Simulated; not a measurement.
# The 1T-PbO2 bilayer (AA) under a gate, part 2 of 4

Wanted: Fermi level and gate voltage of the 1T-PbO2 bilayer (AA) as it is charged.

Plane-wave DFT, PBE-D3(BJ), built-in PAW.

So far. Step 2 (Relaxing the slab): The lattice constant a goes from 2.874 to 3.401 Å.

**3. Gated layer, added electrons 0, start network**

The slab is cut off from its images along the normal. A charged sheet stands for each gate, the layer takes the opposite charge, and a barrier ahead of the sheet keeps electrons from leaking to it. The uncharged case sets the zero; a dense mesh is needed because few carriers fill a small part of the zone.

The cell differs from the one that the last finished run ended in (c 45.622 → 43.969 Å).

input.yaml

```yaml
crystal:
  lattice:
    - [3.4010625787, 0.0, 0.0]
    - [-1.7005312894, 2.9454065931, 0.0]
    - [0.0, 0.0, 43.968665901]
  atoms:
    - { symbol: O, position: [0.6666666667, 0.3333333333, 0.4241657011] }
    - { symbol: Pb, position: [0.0, 0.0, 0.4483957906] }
    - { symbol: O, position: [0.3333333333, 0.6666666667, 0.472548549] }
    - { symbol: O, position: [0.6666666667, 0.3333333333, 0.527451451] }
    - { symbol: Pb, position: [0.0, 0.0, 0.5516042094] }
    - { symbol: O, position: [0.3333333333, 0.6666666667, 0.5758342989] }
  periodic: [true, true, false]
  symmetry: { detect: true }
kpoints:
  mp_grid: { grid: [60, 60, 1] }
  band_path:
    path: [[0, 0, 0], [0.5, 0, 0], [0.33333333, 0.33333333, 0], [0, 0, 0]]
    npoints: 16
hamiltonian:
  xc: pbe
  dispersion: d3bj
scf:
  occupations: { method: fermi_dirac, width: 0.02585 }
  convergence: { dr2_threshold: 1.0e-10 }
output:
  forces: true
  eigenvalues: true
  dos: { projected: true, e_range: [-3, 3], de: 0.01 }
  write_potential: true
  write_density: true
  volumetric_format: npy
  elf: true
external_charges:
  - { charge: 0, barrier: 10, axis: 3, height: 28.319, sigma: 0.25 }
```

Started as:

```
> dft run input.yaml --threads 4 --pin off --max-ram 12288MiB --backend cpu --events-out ev --progress --plain --runs-dir out
```

Numbers of over 12 decimals in the logs are rounded to 6 here.

Output:

```text
[...]
Crystal: 6 atoms, lattice volume = 440.457 Å³
Basis set: ecut = 420 eV, 8631 PW (Γ), exchange–correlation on 48×48×600 points (8 copies of the dense FFT grid, shifted against one another)
Bands: 32, of which v1, the nominal top of the filled ones, is band 26 counted from 1 (25 counted from 0)
Symmetry: 6 space group operations
k-points: 331 of 3600 (time reversal used)
[...]
SCF iter   1: F=—  HF=-26077.748232 eV  |F-HF|=—  |Δ(HF+E_count)|=         —  Δρ=1.10e-3  dr2=7.23e-3  ethr=1.77e-3  ⟨swp⟩=18.4  Hψ=100598  notcnv=0
[...]
SCF iter  11: F=-26077.749746 eV  HF=-26077.749746 eV  |F-HF|=6.62e-10  |Δ(HF+E_count)|=   2.33e-9  Δρ=1.57e-7  dr2=9.26e-11  ethr=1.00e-12  ⟨swp⟩=25.6  Hψ=134398  notcnv=0
SCF 1 converged in 11 iterations: F = -26077.749746 eV  dr2 = 9.26e-11
[...]
NSCF: frozen V_eff on 49 k-points
[...]
SCF converged after 11 iterations
Free energy (F): -26077.749746 eV
[...]
Internal energy: -26077.749746 eV  (E = F + TS)
E sigma→0 (E₀):  -26077.749746 eV
Fermi energy:    -7.485061 eV
[...]
--- Forces (eV/Å), atoms and charges each counted from 1 ---
  atom   1  O     -0.00000000     0.00000000     0.00018092
  atom   2  Pb     0.00000000     0.00000000    -0.00018454
  atom   3  O      0.00000000    -0.00000000    -0.00010796
  atom   4  O     -0.00000000     0.00000000     0.00048217
  atom   5  Pb     0.00000000     0.00000000    -0.00288499
  atom   6  O      0.00000000    -0.00000000    -0.00240012
  external charge   1     0.00000000     0.00000000     0.00492179
  max |Σ_I F_I| component, the external charges' with the atoms': 7.28e-6 eV/Å
--- Band table (eV; the first three rows and the last of 331) ---
  k-point 0: bands = [... 22 lower, -8.4804, -8.4121, -8.4121, -8.3541, -7.0876, -6.2711, -2.9687, -2.6762, ... 2 higher]
  k-point 1: bands = [... 22 lower, -8.4799, -8.4155, -8.4114, -8.3464, -7.0741, -6.2654, -2.9590, -2.6657, ... 2 higher]
  k-point 2: bands = [... 22 lower, -8.4787, -8.4271, -8.4093, -8.3279, -7.0341, -6.2482, -2.9303, -2.6347, ... 2 higher]
  k-point 330: bands = [... 22 lower, -8.3859, -8.3858, -8.0372, -8.0371, -4.3297, -4.2486, 0.3689, 1.0537, ... 2 higher]
```

Elapsed: 3.6 min, on 4 threads of Arm Neoverse V1, shared host; peak memory 3.1 GiB; 15 min of CPU time.

This step gave:

- gap along the path: 0.9210 eV
- smallest direct gap along the path: 1.266 eV
- gap, the smaller of path and mesh: 0.9210 eV
- potential beyond the upper barrier and gate, less the barrier, from the Fermi level: 7.476 eV

Running mean over a fixed 2.8 Å (it still follows the layers) of the planar mean; beyond a gate it holds the 10 eV model barrier. Electron's electrostatic potential energy less the Fermi level against z:

z (Å), electron's electrostatic potential energy less the Fermi level (eV) and a bar from the least value:
```
        4        7.5 ##################
        5        7.5 ##################
        6        7.5 ##################
        7        7.5 ##################
        8        7.5 ##################
        9        7.5 ##################
       10        7.5 ##################
       11        7.5 ##################
       12        7.5 ##################
       13        7.5 ##################
       14        7.5 ##################
       15        7.5 ##################
       16        7.5 ##################
       17        6.5 #################
       18        1.3 ##########
       19       -5.1 ###
       20       -7.1 
       21       -1.7 #######
       22        1.9 ###########
       23       -1.8 ######
       24       -7.2 
       25       -4.9 ###
       26        1.5 ###########
       27        7.1 #################
       28       11.3 ######################
       29       14.9 ###########################
       30       17.4 ##############################
       31       17.5 ##############################
       32       17.5 ##############################
       33       17.5 ##############################
       34       17.5 ##############################
       35       17.5 ##############################
       36       17.5 ##############################
       37       17.5 ##############################
       38       17.5 ##############################
       39       17.5 ##############################
       40       17.5 ##############################
```

The density of states has structure finer than the step of the table below, so its rows give means over 0.2 eV, whole bins alone (the curve runs from -3 to 2.38 eV). Peaks (eV: height): -1.96: 22.2, -1.54: 7.49, -0.98: 16.7, -0.86: 23.4, -0.79: 20.4, -0.61: 28.1, -0.53: 23.7.

The density of states by energy, zero at the Fermi level of the run, which the smearing sets inside the gap; means over each step:

energy (eV), density of states (states/eV a cell) and a bar:
```
     -2.8        3.6 #######
     -2.6        3.4 #######
     -2.4        3.3 #######
     -2.2        3.5 #######
     -2.0        6.9 ##############
     -1.8        4.3 #########
     -1.6        5.2 ###########
     -1.4        1.5 ###
     -1.2        3.3 #######
     -1.0       11.2 #######################
     -0.8       12.4 ##########################
     -0.6       14.4 ##############################
     -0.4        0.0 
     -0.2        0.0 
      0.0        0.0 
      0.2        0.0 
      0.4        0.1 
      0.6        0.2 
      0.8        0.2 
      1.0        0.2 
      1.2        0.4 #
      1.4        0.7 #
      1.6        0.8 ##
      1.8        0.9 ##
      2.0        1.1 ##
      2.2        1.4 ###
```

Projected DOS per atom over height of the atomic layer and energy from the Fermi level. Layers: O Pb O O Pb O from below.

Ten even steps from '0' (0.00 states/eV) to '9' (3.76 states/eV), each cell a mean:
```
000000
000000
000000
000000
000000
000000
000000
000000
000000
000000
000000
101101
708807
907709
202202
101101
302203
304403
202202
101101
102201
202202
```
Columns: height of the atomic layer (Å) from 18.6 to 25.3 (not evenly spaced); rows upwards: energy from the Fermi level (eV) from -2.98 to 2.37.

Electronic bands along the path, in eV, zero at the Fermi level of the run, which the smearing sets inside the gap:

```
  point  band 23  band 24  band 25  band 26  band 27  band 28  band 29  band 30
      Γ    -1.00    -0.93    -0.93    -0.87     0.40     1.21     4.52     4.81
halfway    -0.97    -0.92    -0.81    -0.62     2.01     2.15     5.74     6.18
      M    -0.86    -0.71    -0.68    -0.65     2.65     2.73     5.99     6.20
halfway    -1.01    -0.80    -0.63    -0.55     2.95     2.96     6.75     7.02
      K    -0.90    -0.90    -0.55    -0.55     3.16     3.24     7.85     8.54
halfway    -1.26    -0.98    -0.81    -0.53     2.33     2.35     6.26     6.76
      Γ    -1.00    -0.93    -0.93    -0.87     0.40     1.21     4.52     4.81
```

ELF in the ca plane at fractional y = 0.000, with atoms of Pb within 0.2 Å of it. It is the smooth field of the valence electrons, not physical close to the nuclei.

Values, 5 rows by 16 columns, each cell a mean:
```
0.00 0.00 0.00 0.00 0.00 0.00 0.02 0.19 0.17 0.25 0.05 0.06 0.25 0.18 0.17 0.01
0.00 0.00 0.00 0.00 0.00 0.01 0.11 0.28 0.22 0.26 0.14 0.16 0.25 0.23 0.28 0.09
0.00 0.00 0.00 0.00 0.00 0.01 0.20 0.46 0.16 0.35 0.23 0.26 0.33 0.18 0.47 0.17
0.00 0.00 0.00 0.00 0.00 0.00 0.07 0.21 0.26 0.24 0.10 0.11 0.24 0.26 0.20 0.06
0.00 0.00 0.00 0.00 0.00 0.00 0.01 0.21 0.11 0.24 0.05 0.07 0.23 0.13 0.18 0.01
```
Columns run along c (16.0 Å, from fractional 0.25 to 0.62 of the cell), rows up along a (3.4 Å). Atoms in or near the plane, at fractional coordinates: Pb at (0.45, 0.00), Pb at (0.55, 0.00).

Valence density in the ca plane at fractional y = 0.000, with atoms of Pb within 0.2 Å of it. It is the smooth field of the valence electrons, not physical close to the nuclei.

Values in units of 1e0 e/Å³, 5 rows by 16 columns, each cell a mean:
```
0.0 0.0 0.0 0.0 0.0 0.0 0.0 0.3 4.1 1.5 0.0 0.1 1.8 3.8 0.2 0.0
0.0 0.0 0.0 0.0 0.0 0.0 0.0 0.2 0.5 0.3 0.1 0.1 0.3 0.5 0.2 0.0
0.0 0.0 0.0 0.0 0.0 0.0 0.0 0.2 0.2 0.3 0.1 0.1 0.3 0.2 0.2 0.0
0.0 0.0 0.0 0.0 0.0 0.0 0.0 0.2 0.9 0.5 0.1 0.1 0.5 0.9 0.2 0.0
0.0 0.0 0.0 0.0 0.0 0.0 0.0 0.4 5.6 1.9 0.0 0.1 2.4 5.3 0.3 0.0
```
Columns run along c (16.0 Å, from fractional 0.25 to 0.62 of the cell), rows up along a (3.4 Å). Atoms in or near the plane, at fractional coordinates: Pb at (0.45, 0.00), Pb at (0.55, 0.00).

Electrostatic potential energy in the ca plane at fractional y = 0.000, with atoms of Pb within 0.2 Å of it. With pseudopotentials it is smooth inside the atoms' cores, unlike the true potential.

Ten even steps from '0' (-47 eV) to '9' (0 eV), each cell a mean:
```
99999999999999999999730220389999850120178999
99999999999999999999862002689999873000589999
99999999999999999999987557899999987656889999
99999999999999999999988888999999998888899999
99999999999999999999998888999999998888899999
99999999999999999999988778899999988778899999
99999999999999999999874224789999985213789999
99999999999999999999840000589999861000379999
99999999999999999999720330379999840241168999
```
Columns run along c (16.0 Å, from fractional 0.25 to 0.62 of the cell; values clipped at the 3rd and 97th percentile), rows up along a (3.4 Å). Atoms in or near the plane, at fractional coordinates: Pb at (0.45, 0.00), Pb at (0.55, 0.00).

The gap, the smaller of path and mesh, is 0.921 eV.

**4. Gated layer, added electrons 1×10¹³ per cm², start atoms**

input.yaml, the sections that differ from step 3:

```yaml
total_charge: -0.010018
kpoints:
  mp_grid: { grid: [60, 60, 1] }
output:
  forces: true
  eigenvalues: true
  write_potential: true
  write_density: true
  volumetric_format: npy
external_charges:
  - { charge: 0, barrier: 10, axis: 3, height: 28.319, sigma: 0.25 }
  - { charge: 0.010018, axis: 3, height: 29.819, sigma: 0.42 }
# crystal, hamiltonian, scf: as in step 3
```

Output:

```text
[...]
Crystal: 6 atoms, lattice volume = 440.457 Å³
Basis set: ecut = 420 eV, 8631 PW (Γ), exchange–correlation on 48×48×600 points (8 copies of the dense FFT grid, shifted against one another)
Bands: 33, of which v1, the nominal top of the filled ones, is band 26 counted from 1 (25 counted from 0)
Symmetry: 6 space group operations
k-points: 331 of 3600 (time reversal used)
[...]
SCF iter   1: F=—  HF=-26083.178370 eV  |F-HF|=—  |Δ(HF+E_count)|=         —  Δρ=6.26e-2  dr2=1.96e1  ethr=3.10e-3  ⟨swp⟩=17.2  Hψ=99381  notcnv=0
[...]
SCF iter  14: F=-26077.816942 eV  HF=-26077.816942 eV  |F-HF|=3.82e-9  |Δ(HF+E_count)|=   2.31e-8  Δρ=1.21e-7  dr2=6.34e-11  ethr=1.00e-12  ⟨swp⟩=32.1  Hψ=133054  notcnv=0
SCF 1 converged in 14 iterations: F = -26077.816942 eV  dr2 = 6.34e-11
[...]
SCF converged after 14 iterations
Free energy (F): -26077.816942 eV
[...]
Internal energy: -26077.816639 eV  (E = F + TS)
E sigma→0 (E₀):  -26077.816791 eV
Entropy (-TS):   -0.000303 eV (-0.050 meV/atom)
Fermi energy:    -6.680087 eV
[...]
--- Forces (eV/Å), atoms and charges each counted from 1 ---
  atom   1  O     -0.00000000     0.00000000     0.00638731
  atom   2  Pb    -0.00000000     0.00000000    -0.02101638
  atom   3  O      0.00000000    -0.00000000     0.01665850
  atom   4  O     -0.00000000     0.00000000     0.02244307
  atom   5  Pb    -0.00000000    -0.00000000    -0.06946615
  atom   6  O      0.00000000    -0.00000000     0.04046062
  external charge   1     0.00000000     0.00000000     0.00543713
  external charge   2     0.00000000     0.00000000    -0.00090583
  max |Σ_I F_I| component, the external charges' with the atoms': 1.73e-6 eV/Å
--- Band table (eV; the first three rows and the last of 331) ---
  k-point 0: bands = [... 22 lower, -8.1535, -8.0382, -8.0382, -8.0068, -6.7438, -5.9201, -2.6325, -2.3258, ... 3 higher]
  k-point 1: bands = [... 22 lower, -8.1530, -8.0470, -8.0375, -7.9963, -6.7302, -5.9143, -2.6229, -2.3154, ... 3 higher]
  k-point 2: bands = [... 22 lower, -8.1516, -8.0649, -8.0356, -7.9760, -6.6902, -5.8970, -2.5941, -2.2845, ... 3 higher]
  k-point 330: bands = [... 22 lower, -8.0450, -8.0418, -7.6903, -7.6738, -3.9998, -3.8769, 0.7126, 1.3742, ... 3 higher]
```

Wall time 4 min (4 threads); peak memory 3.2 GiB; 16 min of CPU time.

This step gave:

```yaml
energy_at_zero_smearing: -26077.8168 eV
potential_beyond_the_upper_barrier_and_gate_less_the_barrier_from_the_fermi_level: 6.267 eV
```

Force by atom:

```
atom  x (eV/Å)  y (eV/Å)  z (eV/Å)    size
  O1    0.0000    0.0000    0.0064  0.0064
 Pb2    0.0000    0.0000   -0.0210  0.0210
  O3    0.0000    0.0000    0.0167  0.0167
  O4    0.0000    0.0000    0.0224  0.0224
 Pb5    0.0000    0.0000   -0.0695  0.0695
  O6    0.0000    0.0000    0.0405  0.0405
```

Against the uncharged case this takes +1.21 V.

**5. Gated layer, added electrons 2×10¹³ per cm², start atoms**

Edit input.yaml of step 4 so:

```diff
@@ -14,3 +14,3 @@
   symmetry: { detect: true }
-total_charge: -0.010018
+total_charge: -0.020035
 kpoints:
@@ -31,2 +31,2 @@
   - { charge: 0, barrier: 10, axis: 3, height: 28.319, sigma: 0.25 }
-  - { charge: 0.010018, axis: 3, height: 29.819, sigma: 0.42 }
+  - { charge: 0.020035, axis: 3, height: 29.819, sigma: 0.42 }
```

Output:

```text
[...]
Crystal: 6 atoms, lattice volume = 440.457 Å³
Basis set: ecut = 420 eV, 8631 PW (Γ), exchange–correlation on 48×48×600 points (8 copies of the dense FFT grid, shifted against one another)
Bands: 33, of which v1, the nominal top of the filled ones, is band 26 counted from 1 (25 counted from 0)
Symmetry: 6 space group operations
k-points: 331 of 3600 (time reversal used)
[...]
--- Band table (eV; the first three rows and the last of 331) ---
  k-point 0: bands = [... 22 lower, -7.8382, -7.6576, -7.6540, -7.6540, -6.4034, -5.5665, -2.3086, -1.9654, ... 3 higher]
  k-point 1: bands = [... 22 lower, -7.8377, -7.6759, -7.6534, -7.6360, -6.3899, -5.5606, -2.2989, -1.9551, ... 3 higher]
  k-point 2: bands = [... 22 lower, -7.8362, -7.6982, -7.6516, -7.6154, -6.3499, -5.5431, -2.2701, -1.9243, ... 3 higher]
  k-point 330: bands = [... 22 lower, -7.7147, -7.7046, -7.3341, -7.3056, -3.6825, -3.4941, 1.0511, 1.6876, ... 3 higher]
[key lines of the parts left out:]
SCF converged after 14 iterations
Free energy (F): -26077.876336 eV
Fermi energy:    -6.274404 eV
```

Wall time 3.9 min (4 threads); peak memory 3.2 GiB.

Against the uncharged case this takes +2.01 V.

**6. Gated layer, added electrons 4×10¹³ per cm², start atoms**

Edit input.yaml of step 5 so:

```diff
@@ -14,3 +14,3 @@
   symmetry: { detect: true }
-total_charge: -0.020035
+total_charge: -0.04007
 kpoints:
@@ -31,2 +31,2 @@
   - { charge: 0, barrier: 10, axis: 3, height: 28.319, sigma: 0.25 }
-  - { charge: 0.020035, axis: 3, height: 29.819, sigma: 0.42 }
+  - { charge: 0.04007, axis: 3, height: 29.819, sigma: 0.42 }
```

Output:

```text
[...]
Crystal: 6 atoms, lattice volume = 440.457 Å³
Basis set: ecut = 420 eV, 8631 PW (Γ), exchange–correlation on 48×48×600 points (8 copies of the dense FFT grid, shifted against one another)
Bands: 33, of which v1, the nominal top of the filled ones, is band 26 counted from 1 (25 counted from 0)
Symmetry: 6 space group operations
k-points: 331 of 3600 (time reversal used)
[...]
--- Band table (eV; the first three rows and the last of 331) ---
  k-point 0: bands = [... 22 lower, -7.1997, -6.9584, -6.8975, -6.8975, -5.7286, -4.8573, -1.6755, -1.2372, ... 3 higher]
  k-point 1: bands = [... 22 lower, -7.1992, -6.9643, -6.8970, -6.8933, -5.7151, -4.8512, -1.6658, -1.2269, ... 3 higher]
  k-point 2: bands = [... 22 lower, -7.1976, -6.9803, -6.8952, -6.8823, -5.6755, -4.8332, -1.6370, -1.1964, ... 3 higher]
  k-point 330: bands = [... 22 lower, -7.0673, -7.0368, -6.6125, -6.5684, -3.0428, -2.7387, 1.7169, 2.3220, ... 3 higher]
[key lines of the parts left out:]
SCF converged after 14 iterations
Free energy (F): -26077.972714 eV
Fermi energy:    -5.482559 eV
```

The job ended after 3.8 min (4 threads; peak memory 3.2 GiB; 15 min of CPU time).

Against the uncharged case this takes +3.57 V.

**7. Gated layer, added electrons 7×10¹³ per cm², start atoms**

Edit input.yaml of step 6 so:

```diff
@@ -14,3 +14,3 @@
   symmetry: { detect: true }
-total_charge: -0.04007
+total_charge: -0.070123
 kpoints:
@@ -31,2 +31,2 @@
   - { charge: 0, barrier: 10, axis: 3, height: 28.319, sigma: 0.25 }
-  - { charge: 0.04007, axis: 3, height: 29.819, sigma: 0.42 }
+  - { charge: 0.070123, axis: 3, height: 29.819, sigma: 0.42 }
```

Output:

```text
[...]
Crystal: 6 atoms, lattice volume = 440.457 Å³
Basis set: ecut = 420 eV, 8631 PW (Γ), exchange–correlation on 48×48×600 points (8 copies of the dense FFT grid, shifted against one another)
Bands: 33, of which v1, the nominal top of the filled ones, is band 26 counted from 1 (25 counted from 0)
Symmetry: 6 space group operations
k-points: 331 of 3600 (time reversal used)
[...]
--- Band table (eV; the first three rows and the last of 331) ---
  k-point 0: bands = [... 22 lower, -6.2241, -5.9175, -5.7948, -5.7948, -4.7256, -3.7995, -0.7403, -0.1554, ... 3 higher]
  k-point 1: bands = [... 22 lower, -6.2237, -5.9201, -5.7942, -5.7942, -4.7124, -3.7932, -0.7307, -0.1452, ... 3 higher]
  k-point 2: bands = [... 22 lower, -6.2222, -5.9288, -5.7925, -5.7913, -4.6735, -3.7744, -0.7023, -0.1150, ... 3 higher]
  k-point 330: bands = [... 22 lower, -6.1050, -6.0369, -5.5356, -5.4788, -2.0682, -1.6366, 2.6943, 3.2884, ... 3 higher]
[key lines of the parts left out:]
SCF converged after 14 iterations
Free energy (F): -26078.062871 eV
Fermi energy:    -4.324932 eV
```

Elapsed: 3.9 min, on 4 threads; peak memory 3.2 GiB; 16 min of CPU time.

Against the uncharged case this takes +5.84 V.

**8. Gated layer, added electrons 11×10¹³ per cm², start atoms**

Edit input.yaml of step 7 so:

```diff
@@ -14,3 +14,3 @@
   symmetry: { detect: true }
-total_charge: -0.070123
+total_charge: -0.110193
 kpoints:
@@ -31,2 +31,2 @@
   - { charge: 0, barrier: 10, axis: 3, height: 28.319, sigma: 0.25 }
-  - { charge: 0.070123, axis: 3, height: 29.819, sigma: 0.42 }
+  - { charge: 0.110193, axis: 3, height: 29.819, sigma: 0.42 }
```

Output:

```text
[...]
Crystal: 6 atoms, lattice volume = 440.457 Å³
Basis set: ecut = 420 eV, 8631 PW (Γ), exchange–correlation on 48×48×600 points (8 copies of the dense FFT grid, shifted against one another)
Bands: 33, of which v1, the nominal top of the filled ones, is band 26 counted from 1 (25 counted from 0)
Symmetry: 6 space group operations
k-points: 331 of 3600 (time reversal used)
[...]
--- Band table (eV; the first three rows and the last of 331) ---
  k-point 0: bands = [... 22 lower, -4.9142, -4.5571, -4.3744, -4.3744, -3.4073, -2.4152, 0.4674, 1.2486, ... 3 higher]
  k-point 1: bands = [... 22 lower, -4.9138, -4.5578, -4.3753, -4.3739, -3.3944, -2.4086, 0.4764, 1.2587, ... 3 higher]
  k-point 2: bands = [... 22 lower, -4.9125, -4.5610, -4.3769, -4.3722, -3.3565, -2.3890, 0.5033, 1.2885, ... 3 higher]
  k-point 330: bands = [... 22 lower, -4.8318, -4.7098, -4.1317, -4.0660, -0.7636, -0.2168, 3.9527, 4.5795, ... 3 higher]
[key lines of the parts left out:]
SCF converged after 15 iterations
Free energy (F): -26078.085010 eV
Fermi energy:    -2.834351 eV
```

Run time: 3.9 min. Hardware: 4 threads; peak memory 3.2 GiB; 16 min of CPU time.

Against the uncharged case this takes +8.76 V.

(Continued in part 3 of 4.)

[Logs are printed without paths, hosts, clocks, repeated set-up lines and the standing remarks that a program may print on its own settings, such as how far it seeks lower states.]

[Hosts, paths, dates, database ids (printed as entryN), source tags and the programs' standing remarks are cut or masked in the printed files.]

[Maps of the electrostatic potential energy from the program leave out the sawtooth potential of an applied field or a dipole correction, so their vacuum need not be flat; planar profiles and work functions include it.]
